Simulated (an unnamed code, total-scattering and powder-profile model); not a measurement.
# Local structure from G(r)

The sample is crystalline KFe4As3. Simulated PDF in the usual small-box form: Gaussian pair peaks weighted by bi bj/⟨b⟩² (atomic numbers for X-rays), the baseline −4πρ₀r, resolution damping and a Fourier cut at Qmax. Settings: X-ray weights (bi = Z), Uiso As 0.0047, Fe 0.0053, K 0.005 Å², Qmax 20 Å⁻¹, Qdamp 0.04 Å⁻¹, Qbroad 0 Å⁻¹, δ₂ 2.5 Å², r up to 12.0 Å.

```tsv
r (Å)	G (Å⁻²)
0.90	-0.83
1.05	-0.46
1.20	-1.10
1.35	-0.60
1.50	-1.38
1.65	-0.73
1.80	-1.66
2.10	-2.09
2.25	1.18
2.40	6.47
2.55	1.58
2.70	-0.05
2.85	-0.33
3.00	-2.16
3.15	-1.45
3.30	-1.04
3.45	-1.35
3.60	-2.73
3.75	2.22
3.90	6.21
4.05	1.26
4.35	-0.98
4.50	5.62
4.65	3.77
4.80	-1.09
4.95	-2.42
5.10	-2.54
5.25	-2.50
5.40	-0.87
5.55	-0.42
5.70	-2.68
5.85	-0.39
6.00	4.23
6.15	1.44
6.30	-1.94
6.60	2.10
6.75	3.60
6.90	-0.57
7.05	2.19
7.20	0.64
7.35	-3.21
7.50	-3.26
7.65	1.62
7.80	-1.60
7.95	-0.24
8.10	5.07
8.25	0.57
8.40	-3.08
8.55	-2.22
8.85	-0.77
9.00	1.64
9.15	-1.05
9.30	-1.10
9.45	0.06
9.60	-2.03
9.75	1.49
9.90	-0.59
10.05	0.11
10.20	4.08
10.35	1.02
10.50	2.39
10.65	-1.52
10.80	-1.89
11.10	-1.75
11.25	2.53
11.40	-1.34
11.55	-1.36
11.70	3.08
11.85	1.27
12.00	-2.58
```

**Question.** Assign the peaks at low r and give the coordination.

| maximum (Å) | G (Å⁻²) | heaviest pairs near it |
| --- | --- | --- |
| 2.39 | 6.5 | As–Fe 2.354 to 2.410 Å, 5.3 per As on average |
| 2.77 | 0.3 | Fe–Fe 2.660 to 2.846 Å, 4.5 per Fe on average |
| 3.35 | -1.0 | As–K 3.314 Å, 2 per As on average |
| 3.88 | 6.3 | As–As 3.847 to 3.971 Å, 10 per As on average; Fe–Fe 3.847 to 3.932 Å, 9 per Fe on average |

Weights bi bj/⟨b⟩² an atom pair: As–As 1.41, As–Fe 1.11, As–K 0.81, Fe–Fe 0.88, Fe–K 0.64, K–K 0.47.

Below the shortest distance G follows −4πρ₀r with ρ₀ = 0.0543 Å⁻³, a slope of -0.682 Å⁻³. The cut at Qmax adds ripples of period 2π/Qmax = 0.31 Å.

The structure:

Space group R-3m (no. 166), a = 3.8466 Å, c = 34.5057 Å.

| site | atom | x | y | z |
| --- | --- | --- | --- | --- |
| 3a | As | 0 | 0 | 0 |
| 6c | As | 0 | 0 | 0.7621 |
| 6c | Fe | 0 | 0 | 0.6925 |
| 6c | Fe | 0 | 0 | 0.9318 |
| 3b | K | 2/3 | 1/3 | 5/6 |

A made-up structure: cell and coordinates come from a PBE relaxation of a made-up starting structure.

Cost of the run (unnamed code, cell relaxation, PBE, spin-polarised, KFe4As3, 8 atoms, k-mesh 8×8×8, cutoff 420 eV): 6.4 min of wall time on 4 threads of Arm Neoverse V1, shared host.

[Logs are printed without paths, hosts, clocks, repeated set-up lines and the standing remarks that a program may print on its own settings, such as how far it seeks lower states.]

[A formula made up here can match a known compound.]
